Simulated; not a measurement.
Some values are withheld and marked by numbers in brackets.

## The stack of 1T-HfS2 under 1T-SnS2, upper layer turned by 180° between two gates

The cell holds 6 atoms: 4 S, 1 Hf and 1 Sn. Its edges and angles: a = 3.638 Å, b = 3.638 Å, c = 46.782 Å, α = 90.0°, β = 90.0°, γ = 120.0°. Regions: layer 1: 1T-HfS2, 3 atoms (2 S and 1 Hf); layer 2: 1T-SnS2, 3 atoms (2 S and 1 Sn). Vacuum lies along c.

```xyz
6
Lattice="3.6385 0.0000 0.0000 -1.8192 3.1510 0.0000 0.0000 0.0000 46.7822" Properties=species:S:1:pos:R:3
S     1.8192    1.0503   19.0000
Hf    0.0000    0.0000   20.4461
S     0.0000    2.1007   21.8890
S     1.8192    1.0503   24.8008
Sn    0.0000    2.1007   26.2905
S     0.0000    0.0000   27.7822
```

```yaml
method: plane-wave DFT, PBE-D3(BJ), built-in PAW (and 2 further levels or steps)
program: unnamed code
settings_of_one_run: cutoff 420 eV, 48×48×1 k-mesh, Fermi-Dirac occupations, smearing width 0.02585 eV, 2 layers, stack of 1T-HfS2 under 1T-SnS2, upper layer turned by 180°, gates two, alike, added electrons 0, PAW set soft 2, distance from the layer to a gate 5 Å
cost: 11 runs, 44 min in all on 4 threads of Arm Neoverse V1, shared host (the runs of this entry)
notes: The program’s warnings: xc potential rough in thin density. Spin-orbit coupling is left out, which matters for the bands of elements this heavy.
gap_with_uncharged_gates: 1.24 eV
gate_voltage_at_11x1e13_holes_per_cm2: [1]
gate_voltage_at_6x1e13_electrons_per_cm2: +2.88 V
total_capacitance_near_9x1e13_holes_per_cm2: 4.25 µF/cm²
```

**Question.** What are the withheld values?

[1] gate voltage at 11×10¹³ holes per cm² (1T-HfS2 under 1T-SnS2, AA'): -4.90 V. Putting 11×10¹³ holes per cm² on the layer takes -4.90 V on the gates; how far the Fermi level moves against the bands is taken for single layers without spin and with an even electron count alone.

[Logs are printed without paths, hosts, clocks, repeated set-up lines and the standing remarks that a program may print on its own settings, such as how far it seeks lower states.]

[Hosts, paths, dates, database ids (printed as entryN), source tags and the programs' standing remarks are cut or masked in the printed files.]

[Maps of the electrostatic potential energy from the program leave out the sawtooth potential of an applied field or a dipole correction, so their vacuum need not be flat; planar profiles and work functions include it.]
